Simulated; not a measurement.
**Ir wire along [111], 6 atoms a period: bands by functional and under strain**

Wanted: the relaxed geometry and the bands of the Ir wire along [111], 6 atoms a period.

Method: DFT PBE, plane waves, PAW; relaxation of a wire's period, in the first sound run; inputs show where later runs differ.

Most raw output is cut from this account.

## Step 1: The structure

The cell holds 6 atoms: 6 Ir. Its edges and angles: a = 9.537 Å, b = 9.960 Å, c = 6.703 Å, α = 90.0°, β = 90.0°, γ = 90.0°. Vacuum lies along a and b. The structure's axis is c.

Coordinates:

```cif
data_structure
_symmetry_space_group_name_H-M 'P 1'
_symmetry_Int_Tables_number 1
_cell_length_a 9.5370
_cell_length_b 9.9600
_cell_length_c 6.7030
_cell_angle_alpha 90.000
_cell_angle_beta 90.000
_cell_angle_gamma 90.000
_cell_volume 636.71
loop_
_atom_site_label
_atom_site_type_symbol
_atom_site_fract_x
_atom_site_fract_y
_atom_site_fract_z
_atom_site_occupancy
Ir1 Ir 0.35651 0.49999 0.00000 1
Ir2 Ir 0.49997 0.42068 0.33333 1
Ir3 Ir 0.64344 0.65862 0.33333 1
Ir4 Ir 0.49997 0.57931 0.66667 1
Ir5 Ir 0.64344 0.34137 0.66667 1
Ir6 Ir 0.64344 0.49999 0.00000 1
```

## Step 2: Relaxation of atoms and period

Band widths follow the bond lengths, so the wire is relaxed first. The atoms and the third cell vector are free; the box across stays fixed as vacuum. Moments are seeded so that a magnetic state can form if it lies lower. A Fermi-Dirac smearing is set since the result may be a metal. The pressure printed is a third of the stress's trace over the whole box, vacuum included; only the stress along the axis is relaxed.

input.yaml

```yaml
crystal:
  lattice:
    - [9.537, 0.0, 0.0]
    - [0.0, 9.96, 0.0]
    - [0.0, 0.0, 6.7030366253]
  atoms:
    - { symbol: Ir, position: [0.356506239, 0.499992057, 0.0], spin: 0.8 }
    - { symbol: Ir, position: [0.499973956, 0.420678759, 0.333333333], spin: 0.8 }
    - { symbol: Ir, position: [0.643441674, 0.658618651, 0.333333333], spin: 0.8 }
    - { symbol: Ir, position: [0.499973956, 0.579305354, 0.666666667], spin: 0.8 }
    - { symbol: Ir, position: [0.643441674, 0.341365462, 0.666666667], spin: 0.8 }
    - { symbol: Ir, position: [0.643441674, 0.499992057, 0.0], spin: 0.8 }
magnetization:
  spin_polarized: true
kpoints:
  mp_grid: { grid: [1, 1, 12] }
scf:
  occupations: { method: fermi_dirac, width: 0.05 }
hamiltonian:
  xc: pbe
relax:
  cell: { fix: [a, b, alpha, beta, gamma] }
  max_steps: 60
```

Started as:

```console
dft run input.yaml --threads 8 --pin off --max-ram 16384MiB --backend cpu --events-out ev --progress --plain --runs-dir out
```

Run time: 56 s. Hardware: 8 threads of AMD EPYC 9R45, shared host; peak memory 2 GiB; 6.9 min of CPU time.

The steps of the relaxation:

```tsv
step	energy less that of the first step (eV)	largest force component (eV/Å)	pressure (GPa)	volume (Å³)
1	0.0000	2.8008	-4.05	636.71
2	-2.8456	1.2104	-0.10	613.90
3	-3.0221	0.8934	-0.57	586.45
4	-3.0847	0.2541	0.33	588.29
5	-3.0964	0.0299	0.00	592.06
6	-3.0967	0.0126	0.01	592.62
7	-3.1033	0.1267	0.00	594.78
8	-3.1695	0.2271	-0.31	598.65
9	-3.2910	0.5159	-0.92	597.90
10	-3.6481	1.0679	-1.40	593.24
11	-4.1265	0.7846	-1.17	580.66
12	-4.5554	0.6533	-0.42	563.74
13	-4.6523	0.2657	-0.23	553.49
14	-4.0356	2.8877	2.59	545.41
15	-4.6609	0.0848	-0.05	552.93
16	-4.6599	0.1188	-0.06	555.35
17	-4.6617	0.0197	0.02	553.75
18	-4.6618	0.0027	0.01	553.79
19*	-4.6529	0.0021	0.02	553.79
```

Relaxation steps marked * repeat the geometry before them on a plane-wave basis chosen anew for their cell, so energy and pressure can jump there. Relaxation steps 14, 16 were tried and not accepted.

The run keeps the 2 symmetry operations that it works with, so distortions that break them were not tested.

```tsv
cell as run	before	after	change
c (Å)	6.703	5.830	-13.0 %
```

The atoms that moved most (Å, along periodic axes as changes of fractional coordinates times the final cell, across vacuum about the mean position):

```tsv
atom	dx	dy	dz	length
Ir3	-0.912	0.094	-0.442	1.018
Ir5	-0.912	-0.094	0.442	1.018
Ir1	0.603	0.000	0.000	0.603
Ir4	0.456	0.067	-0.109	0.473
Ir2	0.456	-0.067	0.109	0.473
Ir6	0.309	0.000	0.000	0.309
```

The relaxed structure:

```cif
data_structure
_symmetry_space_group_name_H-M 'P 1'
_symmetry_Int_Tables_number 1
_cell_length_a 9.5370
_cell_length_b 9.9600
_cell_length_c 5.8301
_cell_angle_alpha 90.000
_cell_angle_beta 90.000
_cell_angle_gamma 90.000
_cell_volume 553.79
loop_
_atom_site_label
_atom_site_type_symbol
_atom_site_fract_x
_atom_site_fract_y
_atom_site_fract_z
_atom_site_occupancy
Ir1 Ir 0.41976 0.50000 0.00000 1
Ir2 Ir 0.54779 0.41399 0.35199 1
Ir3 Ir 0.54781 0.66811 0.25750 1
Ir4 Ir 0.54779 0.58601 0.64801 1
Ir5 Ir 0.54781 0.33189 0.74250 1
Ir6 Ir 0.67583 0.50000 0.00000 1
```

Numbers from this step:

```
energy at zero smearing    : -71596.3150 eV
total moment               : 1.296 μB
absolute moment            : 1.345 μB
cell length along the wire : 5.830 Å
```

Site moment by atom:

```tsv
atom	site moment (μB)
Ir1	0.114
Ir2	0.146
Ir3	0.190
Ir4	0.146
Ir5	0.190
Ir6	0.114
```

The cell's length comes to 5.830 Å with an absolute moment of 1.35 μB a cell. That is -13 % against the start, more than a small adjustment. 2 contacts a cell pass between under 1.1 and over 1.27 times the sum of covalent radii, so the wire has rearranged from the shape that names it.

## Step 3: The perfect wire

This step: DFT PBE, plane waves, PAW; channels and complex bands of a perfect wire.

At the relaxed period the Bloch states of the perfect wire are found at each energy: those that move forward count the open channels, and those that decay describe how a disturbance dies away inside the wire itself. An energy step of 0.035 eV is under the 0.039 eV that the program asks for its thermal average at 300 K.

input.yaml

```yaml
crystal:
  lattice:
    - [9.537, 0.0, 0.0]
    - [0.0, 9.96, 0.0]
    - [0.0, 0.0, 5.8301074613]
  atoms:
    - { symbol: Ir, position: [0.419756083, 0.5, 0.0], spin: 0.11 }
    - { symbol: Ir, position: [0.54778516, 0.41398949, 0.351994319], spin: 0.15 }
    - { symbol: Ir, position: [0.547809076, 0.668114099, 0.257503268], spin: 0.19 }
    - { symbol: Ir, position: [0.54778516, 0.58601051, 0.648005681], spin: 0.15 }
    - { symbol: Ir, position: [0.547809076, 0.331885901, 0.742496732], spin: 0.19 }
    - { symbol: Ir, position: [0.675834619, 0.5, 0.0], spin: 0.11 }
magnetization:
  spin_polarized: true
kpoints:
  mp_grid: { grid: [1, 1, 14] }
  band_path: { path: ["Γ", Z], npoints: 50 }
scf:
  occupations: { method: fermi_dirac, width: 0.05 }
hamiltonian:
  xc: pbe
output:
  transmission:
    e_range: [-2, 2]
    de: 0.035
    kmesh: [1, 1]
    reduced_basis: true
    leads: [[0, 0]]
  dos: { e_range: [-5, 4] }
  write_potential: true
  write_density: true
  volumetric_format: npy
  elf: true
```

Run time: 64 s. Hardware: 8 threads; peak memory 2.9 GiB.

Numbers from this step:

* energy at zero smearing: -71596.3149 eV
* total moment: 1.293 μB
* absolute moment: 1.342 μB
* channels at the energy nearest the Fermi level, spin up: 2
* channels at the energy nearest the Fermi level, spin down: 2
* conductance of the lead as this run defines it: 1.871 G₀
* band gap: 0 eV

Open channels of the lead against energy, zero at the Fermi level:

```tsv
energy (eV)	spin up	spin down
-2.00	3	0
-1.90	3	4
-1.79	4	3
-1.69	4	4
-1.58	4	4
-1.48	1	4
-1.37	3	1
-1.23	1	2
-1.12	2	3
-1.02	2	2
-0.92	3	2
-0.81	3	3
-0.70	1	3
-0.60	2	3
-0.49	5	3
-0.39	2	3
-0.28	1	2
-0.18	2	0
-0.07	4	0
-0.01	2	2
0.07	2	2
0.17	2	2
0.28	1	3
0.38	2	3
0.48	2	2
0.59	3	2
0.69	3	3
0.80	0	3
0.91	2	0
1.01	2	0
1.11	4	2
1.22	3	4
1.36	4	3
1.47	4	4
1.57	3	4
1.68	2	3
1.78	2	2
1.89	2	2
1.99	2	2
```

Spin up; the slowest values at each energy, most degenerate partners merged, listed up to 1.5 1/Å. The Im kz of the slowest decaying states by energy, zero at the Fermi level:

```tsv
energy (eV)	decay 1 (Å⁻¹)	decay 2 (Å⁻¹)	decay 3 (Å⁻¹)	decay 4 (Å⁻¹)
-2.000	0.0173	0.217	0.324	0.346
-1.790	0.179	0.281	0.374	0.509
-1.615	0.0110	0.0520	0.230	0.415
-1.405	0.128	0.128	0.189	0.415
-1.195	0.0357	0.0363	0.112	0.151
-0.985	0.0451	0.108	0.188	0.194
-0.810	0.0307	0.113	0.207	0.324
-0.600	0.0565	0.0789	0.194	0.239
-0.390	0.113	0.136	0.164	0.255
-0.215	0.0198	0.0569	0.156	0.196
-0.005	0.0836	0.104	0.220	0.279
0.205	0.0852	0.163	0.226	0.275
0.415	0.152	0.176	0.209	0.284
0.590	0.0415	0.205	0.223	0.364
0.800	0.0155	0.0703	0.258	0.333
1.010	0.0301	0.333	0.392	0.394
1.185	0.0197	0.375	0.403	0.433
1.395	0.405	0.419	0.474	0.488
1.605	0.0364	0.0914	0.397	0.456
1.815	0.121	0.161	0.383	0.444
```

Spin down; the slowest values at each energy, most degenerate partners merged, listed up to 1.5 1/Å. The Im kz of the slowest decaying states by energy, zero at the Fermi level:

```tsv
energy (eV)	decay 1 (Å⁻¹)	decay 2 (Å⁻¹)	decay 3 (Å⁻¹)	decay 4 (Å⁻¹)
-2.000	0.0252	0.101	0.223	0.319
-1.790	0.0236	0.206	0.310	0.345
-1.615	0.159	0.269	0.361	0.500
-1.405	0.0673	0.0873	0.0888	0.208
-1.195	0.0619	0.137	0.143	0.159
-0.985	0.0165	0.0265	0.154	0.175
-0.810	0.115	0.187	0.194	0.197
-0.600	0.0477	0.0781	0.126	0.217
-0.390	0.0601	0.0898	0.216	0.243
-0.215	0.125	0.172	0.247	0.280
-0.005	0.171	0.264	0.291	0.302
0.205	0.108	0.129	0.281	0.358
0.415	0.175	0.253	0.331	0.365
0.590	0.129	0.164	0.174	0.350
0.800	0.104	0.275	0.277	0.374
1.010	0.0241	0.0413	0.284	0.358
1.185	0.337	0.404	0.407	0.477
1.395	0.0125	0.384	0.419	0.449
1.605	0.419	0.424	0.479	0.487
1.815	0.0573	0.128	0.409	0.459
```

Spin density in the cb plane at fractional x = 0.548, with atoms of Ir within 0.2 Å of it.

Values in units of 1e-2 e/Å³, 24 rows by 16 columns, each cell a mean:
```
 0.0  0.0  0.0  0.0  0.0  0.0  0.0  0.0  0.0  0.0  0.0  0.0  0.0  0.0  0.0  0.0
 0.0  0.0  0.1  0.1  0.1  0.1  0.1  0.0  0.0  0.0  0.0  0.0  0.0  0.0  0.0  0.0
 0.1  0.1  0.2  0.3  0.3  0.2  0.2  0.1  0.1  0.0  0.0  0.0  0.0  0.0  0.0  0.0
 0.2  0.4  0.6  0.9  1.0  0.7  0.4  0.2  0.1  0.1  0.1  0.1  0.1  0.0  0.1  0.1
 0.3  0.8  1.7  2.8  3.1  1.9  0.9  0.4  0.3  0.3  0.3  0.2  0.2  0.1  0.1  0.2
 0.4  1.1  3.2  6.7  7.4  3.2  0.7  0.3  0.5  0.7  0.8  0.6  0.4  0.2  0.2  0.2
 0.4  0.9  2.7  6.3  6.9  1.2 -0.6 -0.2  0.8  1.8  2.3  1.7  0.9  0.4  0.2  0.2
 0.2  0.6  1.9  3.3  5.7  3.7  0.9 -0.4  1.0  3.7  5.7  4.0  1.7  0.6  0.2  0.1
 0.1  0.2 -0.2  1.4  9.6  5.9  1.3 -0.2  0.6  3.5  5.8  3.8  2.0  0.6  0.1  0.0
 0.0  0.0  0.0  3.0  8.3  4.6  0.6  0.1  1.6  4.1  4.7  4.2  2.6  0.4 -0.1 -0.1
-0.1  0.0  0.0  0.4  0.7  0.1 -0.3 -0.1  1.2  3.9  7.5  5.1  1.3  0.0 -0.2 -0.1
-0.1 -0.1 -0.2 -0.2  0.1  1.4  1.6  0.2  0.1  2.6  5.9  3.5  0.5 -0.1 -0.1 -0.1
-0.1 -0.1 -0.2  0.2  2.5  8.1  6.9  1.7  0.0  0.0  0.0 -0.3 -0.3 -0.2 -0.1 -0.1
-0.1 -0.2 -0.1  0.8  3.1  5.3  4.9  3.3  0.7 -0.1  0.6  2.9  2.9  0.6  0.0  0.0
 0.0 -0.1  0.1  1.2  3.2  4.0  4.6  2.0  0.2  0.2  2.7  9.9  8.2  0.1 -0.1  0.1
 0.1  0.1  0.3  1.0  2.9  5.9  6.2  2.2  0.0  0.1  3.2  6.7  4.8  0.7  0.8  0.3
 0.2  0.2  0.3  0.8  2.0  3.5  3.6  1.9  0.2 -0.6  0.6  3.3  5.9  3.1  1.4  0.5
 0.3  0.2  0.2  0.4  0.8  1.2  1.3  0.9  0.4 -0.1  0.6  5.2  9.1  5.4  2.0  0.7
 0.3  0.2  0.1  0.2  0.3  0.4  0.5  0.4  0.4  0.6  1.6  4.0  5.4  3.7  1.7  0.6
 0.2  0.1  0.1  0.1  0.1  0.1  0.2  0.2  0.2  0.4  0.9  1.5  1.8  1.4  0.8  0.4
 0.1  0.0  0.0  0.0  0.0  0.0  0.1  0.1  0.1  0.2  0.3  0.5  0.6  0.5  0.3  0.2
 0.0  0.0  0.0  0.0  0.0  0.0  0.0  0.0  0.0  0.1  0.1  0.2  0.2  0.1  0.1  0.1
 0.0  0.0  0.0  0.0  0.0  0.0  0.0  0.0  0.0  0.0  0.0  0.0  0.0  0.0  0.0  0.0
 0.0  0.0  0.0  0.0  0.0  0.0  0.0  0.0  0.0  0.0  0.0  0.0  0.0  0.0  0.0  0.0
```
Columns run along c (5.8 Å), rows up along b (10.0 Å). Atoms in or near the plane, at fractional coordinates: Ir at (0.35, 0.41), Ir at (0.26, 0.67), Ir at (0.65, 0.59), Ir at (0.74, 0.33).

Valence density in the cb plane at fractional x = 0.548, with atoms of Ir within 0.2 Å of it. It is the smooth field of the valence electrons, not physical close to the nuclei.

Values in e/Å³, 24 rows by 16 columns, each cell a mean:
```
0.0 0.0 0.0 0.0 0.0 0.0 0.0 0.0 0.0 0.0 0.0 0.0 0.0 0.0 0.0 0.0
0.0 0.0 0.0 0.0 0.0 0.0 0.0 0.0 0.0 0.0 0.0 0.0 0.0 0.0 0.0 0.0
0.0 0.0 0.0 0.0 0.0 0.0 0.0 0.0 0.0 0.0 0.0 0.0 0.0 0.0 0.0 0.0
0.0 0.0 0.0 0.0 0.0 0.0 0.0 0.0 0.0 0.0 0.0 0.0 0.0 0.0 0.0 0.0
0.0 0.0 0.1 0.2 0.2 0.1 0.1 0.1 0.0 0.0 0.0 0.0 0.0 0.0 0.0 0.0
0.1 0.1 0.4 1.0 1.3 0.9 0.4 0.2 0.1 0.1 0.1 0.0 0.0 0.0 0.0 0.0
0.1 0.4 1.7 4.5 5.8 4.0 1.3 0.4 0.2 0.2 0.2 0.2 0.1 0.1 0.0 0.1
0.2 0.6 3.4 7.7 8.8 6.9 2.5 0.7 0.6 0.9 1.3 0.9 0.4 0.2 0.1 0.1
0.2 0.6 2.7 6.5 7.8 5.6 2.0 0.8 1.4 3.9 5.9 4.7 1.7 0.4 0.2 0.2
0.3 0.5 1.0 2.3 2.9 1.9 0.9 0.7 2.3 7.0 8.8 7.8 3.5 0.7 0.3 0.3
0.5 0.5 0.5 0.6 0.7 0.6 0.5 0.6 1.8 5.5 7.8 6.5 2.6 0.7 0.5 0.5
0.7 0.6 0.4 0.5 0.7 1.0 1.0 0.8 0.9 1.8 2.6 2.1 0.9 0.5 0.5 0.7
0.6 0.5 0.5 0.8 2.7 5.0 4.7 2.2 0.8 0.6 0.6 0.6 0.5 0.4 0.5 0.6
0.4 0.4 0.5 1.5 5.6 8.7 8.4 4.6 1.1 0.6 0.7 1.1 1.2 0.8 0.5 0.4
0.2 0.2 0.3 1.2 4.8 7.9 7.6 4.0 1.0 0.9 2.2 4.7 5.3 3.0 0.9 0.3
0.1 0.1 0.2 0.4 1.5 3.1 2.9 1.4 0.7 1.2 4.4 8.2 8.7 5.9 1.6 0.3
0.1 0.1 0.1 0.1 0.3 0.4 0.5 0.4 0.4 0.9 3.7 7.3 7.8 4.9 1.3 0.2
0.1 0.0 0.0 0.0 0.1 0.1 0.1 0.1 0.2 0.4 1.3 2.8 3.1 1.6 0.5 0.1
0.0 0.0 0.0 0.0 0.0 0.0 0.0 0.1 0.1 0.1 0.3 0.4 0.5 0.3 0.1 0.1
0.0 0.0 0.0 0.0 0.0 0.0 0.0 0.0 0.0 0.0 0.1 0.1 0.1 0.1 0.0 0.0
0.0 0.0 0.0 0.0 0.0 0.0 0.0 0.0 0.0 0.0 0.0 0.0 0.0 0.0 0.0 0.0
0.0 0.0 0.0 0.0 0.0 0.0 0.0 0.0 0.0 0.0 0.0 0.0 0.0 0.0 0.0 0.0
0.0 0.0 0.0 0.0 0.0 0.0 0.0 0.0 0.0 0.0 0.0 0.0 0.0 0.0 0.0 0.0
0.0 0.0 0.0 0.0 0.0 0.0 0.0 0.0 0.0 0.0 0.0 0.0 0.0 0.0 0.0 0.0
```
Columns run along c (5.8 Å), rows up along b (10.0 Å). Atoms in or near the plane, at fractional coordinates: Ir at (0.35, 0.41), Ir at (0.26, 0.67), Ir at (0.65, 0.59), Ir at (0.74, 0.33).

Electrostatic potential energy in the cb plane at fractional x = 0.548, with atoms of Ir within 0.2 Å of it. With pseudopotentials it is smooth inside the atoms' cores, unlike the true potential.

Ten even steps from '_' (-72 eV) to '@' (5 eV), each cell a mean:
```
@@@@@@@@@@@@@@@@@@@@@@@@@@@@@@@@
@@@@@@@@@@@@@@@@@@@@@@@@@@@@@@@@
@@@@@@@@@@@@@@@@@@@@@@@@@@@@@@@@
@@@@@@@@@@@@@@@@@@@@@@@@@@@@@@@@
@@@@@@@@@@@@@@@@@@@@@@@@@@@@@@@@
@@@@%%##**##%%@@@@@@@@@@@@@@@@@@
@@%%++::..--**@@@@@@@@@@@@@@@@@@
@@##--______==%%%%##**##%%@@@@@@
@@%%==..__..++%%**--..::++%%@@@@
@@%%##++==++##%%==______--##@@@@
%%%%%%%%%%%%%%%%++..__..==%%@@%%
%%%%@@%%%%####%%##++==++##%%%%%%
%%%%%%##==::::==%%%%%%%%%%@@@@%%
@@@@%%**..____::##%%%%####%%%%@@
@@@@@@**::____::##%%++::::==##@@
@@@@@@%%++--==**%%##::____..++%%
@@@@@@@@%%%%%%@@@@##--____::**@@
@@@@@@@@@@@@@@@@@@%%**====++%%@@
@@@@@@@@@@@@@@@@@@@@@@%%%%%%@@@@
@@@@@@@@@@@@@@@@@@@@@@@@@@@@@@@@
@@@@@@@@@@@@@@@@@@@@@@@@@@@@@@@@
@@@@@@@@@@@@@@@@@@@@@@@@@@@@@@@@
@@@@@@@@@@@@@@@@@@@@@@@@@@@@@@@@
@@@@@@@@@@@@@@@@@@@@@@@@@@@@@@@@
```
Columns run along c (5.8 Å; values clipped at the 3rd and 97th percentile), rows up along b (10.0 Å). Atoms in or near the plane, at fractional coordinates: Ir at (0.35, 0.41), Ir at (0.26, 0.67), Ir at (0.65, 0.59), Ir at (0.74, 0.33).

By hand: the program gives 1.5265 × 10^14 S/m² over the cell's cross-section of 94.99 Å² = 9.499 × 10^-19 m², so one cell conducts 1.450 × 10^-4 S. Divided by G0 = 2e²/h = 7.748 × 10^-5 S this is 1.87 G0, a resistance of 6.90 kΩ.

At the computed energy nearest the Fermi level there are 2 spin-up and 2 spin-down channels, and the thermal average gives 1.87 G₀.

## Step 4: Another level of theory, level LDA, cutoff 420 eV

This step: DFT LDA, plane waves, PAW; bands of a perfect wire at the PBE geometry.

The atoms stay at the PBE geometry and the functional changes. At fixed atoms LDA and the gradient-corrected functionals usually give like bands; this run checks that. Against the first PBE run of this kind, the mesh along the wire has 11 points against 14.

input.yaml, the sections that differ from step 3:

```yaml
kpoints:
  mp_grid: { grid: [1, 1, 11] }
  band_path: { path: ["Γ", Z], npoints: 50 }
hamiltonian:
  xc: lda
# crystal, magnetization, scf: as in step 3
# output: removed
```

Run time: 8.5 s. Hardware: 8 threads; peak memory 2.7 GiB.

Numbers from this step:

```
energy at zero smearing : -69961.3986 eV
```

Bands cross the Fermi level, as under PBE at the relaxed period, with no moment.

## Step 5: Levels at the same atoms, level PBEsol, cutoff 420 eV

This step: DFT PBEsol, plane waves, PAW; bands of a perfect wire at the PBE geometry.

Changes to input.yaml since step 4:

```diff
@@ -20,2 +20,2 @@
 hamiltonian:
-  xc: lda
+  xc: pbesol
```

Elapsed: 9.2 s, on 8 threads; peak memory 2.7 GiB; 69 s of CPU time.

Bands cross the Fermi level, as under PBE at the relaxed period, with an absolute moment of 1.21 μB a cell.

## Step 6: Another level of theory, level r2SCAN, cutoff 500 eV

This step: DFT r2SCAN, plane waves, PAW; bands of a perfect wire at the PBE geometry.

The atoms stay at the PBE geometry and the functional changes. r2SCAN also reads the kinetic-energy density; it often gives larger moments and wider gaps than PBE, at a higher cost. Against the first PBE run of this kind, the cutoff is 500 eV against 420 and the mesh along the wire has 11 points against 14.

Changes to input.yaml since step 5:

```diff
@@ -20,2 +20,2 @@
 hamiltonian:
-  xc: pbesol
+  xc: r2scan
```

It took 20 s on 8 threads; peak memory 4.1 GiB.

Bands cross the Fermi level, as under PBE at the relaxed period, with an absolute moment of 2.54 μB a cell.

Between step 5 and this run (r2SCAN PBE and cutoff 500 eV) the value for the absolute moment moves from 1.21 μB to 2.54 μB (+111 %).

## Step 7: Another level of theory, level PBE, no spin, cutoff 420 eV

This step: DFT PBE, plane waves, PAW; bands of a perfect wire at the PBE geometry.

The same atoms without spin show what the magnetic order does to the bands. Against the first PBE run of this kind, the mesh along the wire has 11 points against 14.

input.yaml, the sections that differ from step 6:

```yaml
crystal:
  lattice:
    - [9.537, 0.0, 0.0]
    - [0.0, 9.96, 0.0]
    - [0.0, 0.0, 5.8301074613]
  atoms:
    - { symbol: Ir, position: [0.419756083, 0.5, 0.0] }
    - { symbol: Ir, position: [0.54778516, 0.41398949, 0.351994319] }
    - { symbol: Ir, position: [0.547809076, 0.668114099, 0.257503268] }
    - { symbol: Ir, position: [0.54778516, 0.58601051, 0.648005681] }
    - { symbol: Ir, position: [0.547809076, 0.331885901, 0.742496732] }
    - { symbol: Ir, position: [0.675834619, 0.5, 0.0] }
hamiltonian:
  xc: pbe
# kpoints, scf: as in step 6
# magnetization: removed
```

Wall time 4 s (8 threads); peak memory 2.1 GiB; 30 s of CPU time.

Bands cross the Fermi level, as under PBE at the relaxed period.

(Part 1 of 2 ends here.)

[Logs are printed without paths, hosts, clocks, repeated set-up lines and the standing remarks that a program may print on its own settings, such as how far it seeks lower states.]

[Hosts, paths, dates, database ids (printed as entryN), source tags and the programs' standing remarks are cut or masked in the printed files.]
